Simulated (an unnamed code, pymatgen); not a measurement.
# Simulating diffraction from LaB₃

Aim: the powder lines of LaB3, from the structure by a short script. A made-up structure: cell and coordinates come from a PBE relaxation of a made-up starting structure.

Library: pymatgen 2026.9.24; kinematic powder neutron diffraction, constant wavelength, bound coherent scattering lengths of natural elements, Lorentz factor 1/(sin² θ cos θ), nuclear scattering alone.

## Run 1: neutrons of λ = 1.1545 Å (absorption by B left out)

sample.cif:

```cif
data_sample
_cell_length_a 3.88961
_cell_length_b 3.88961
_cell_length_c 3.88961
_cell_angle_alpha 90.0000
_cell_angle_beta 90.0000
_cell_angle_gamma 90.0000
_space_group_name_H-M_alt 'Pm-3m'
_space_group_IT_number 221
loop_
_space_group_symop_operation_xyz
  'x,y,z'
  '-x,-y,-z'
  '-y,x,z'
  'y,-x,-z'
  '-x,-y,z'
  'x,y,-z'
  'y,-x,z'
  '-y,x,-z'
  'x,-y,-z'
  '-x,y,z'
  '-y,-x,-z'
  'y,x,z'
  '-x,y,-z'
  'x,-y,z'
  'y,x,-z'
  '-y,-x,z'
  'z,x,y'
  '-z,-x,-y'
  'z,-y,x'
  '-z,y,-x'
  'z,-x,-y'
  '-z,x,y'
  'z,y,-x'
  '-z,-y,x'
  '-z,x,-y'
  'z,-x,y'
  '-z,-y,-x'
  'z,y,x'
  '-z,-x,y'
  'z,x,-y'
  '-z,y,x'
  'z,-y,-x'
  'y,z,x'
  '-y,-z,-x'
  'x,z,-y'
  '-x,-z,y'
  '-y,z,-x'
  'y,-z,x'
  '-x,z,y'
  'x,-z,-y'
  '-y,-z,x'
  'y,z,-x'
  '-x,-z,-y'
  'x,z,y'
  'y,-z,-x'
  '-y,z,x'
  'x,-z,y'
  '-x,z,-y'
loop_
_atom_site_label
_atom_site_type_symbol
_atom_site_fract_x
_atom_site_fract_y
_atom_site_fract_z
_atom_site_occupancy
  La1 La 0.000000 0.000000 0.000000 1
  B1 B 0.500000 0.000000 0.500000 1
```

run.py:

```python
from pymatgen.analysis.diffraction.neutron import NDCalculator
from pymatgen.core import Structure

s = Structure.from_file("sample.cif")
print(s.composition.formula, "|", len(s), "sites | density %.3f g/cm^3" % s.density)
calc = NDCalculator(wavelength=1.1545, debye_waller_factors={"La": 1.14, "B": 1.85})
pat = calc.get_pattern(s, two_theta_range=(2, 80))
print("two_theta,d_spacing,intensity,reflections")
for tt, d, i, hkls in zip(pat.x, pat.d_hkls, pat.y, pat.hkls):
    if i < 0.1:
        continue
    print(f"{tt:.3f},{d:.4f},{i:.2f}," + " ".join("(" + " ".join(map(str, h["hkl"])) + ")x%d" % h["multiplicity"] for h in hkls))
```

```console
$ python run.py
```

```text
La1 B3 | 4 sites | density 4.835 g/cm^3
two_theta,d_spacing,intensity,reflections
17.069,3.8896,3.84,(1 0 0)x6
24.231,2.7504,3.89,(1 1 0)x12
29.790,2.2457,100.00,(1 1 1)x8
34.533,1.9448,53.99,(2 0 0)x6
38.762,1.7395,3.23,(2 1 0)x24
42.634,1.5879,2.72,(2 1 1)x24
49.639,1.3752,46.00,(2 2 0)x12
52.875,1.2965,2.33,(2 2 1)x24 (3 0 0)x6
55.979,1.2300,1.69,(3 1 0)x24
58.972,1.1728,59.59,(3 1 1)x24
61.875,1.1228,17.54,(2 2 2)x8
64.700,1.0788,1.33,(3 2 0)x24
67.462,1.0395,2.48,(3 2 1)x48
72.830,0.9724,8.53,(4 0 0)x6
75.454,0.9434,2.08,(4 1 0)x24 (3 2 2)x24
78.048,0.9168,1.49,(3 3 0)x12 (4 1 1)x24
```

It took 2.2 s on 4 threads of Arm Neoverse N1 (shared host), peak memory 0.15 GiB.

16 lines are printed; the strongest is 111 at 29.79° (d = 2.246 Å).

**Reading.** The cell of run 1 is cubic, Pm-3m. In the true structure no condition holds for general hkl: the lattice is primitive. The space group sets no further condition on zones or rows. Absences alone leave P23, Pm-3, P432, P-43m and Pm-3m; intensities must choose among them.

[Logs are printed without paths, hosts, clocks, repeated set-up lines and the standing remarks that a program may print on its own settings, such as how far it seeks lower states.]

[A formula made up here can match a known compound.]
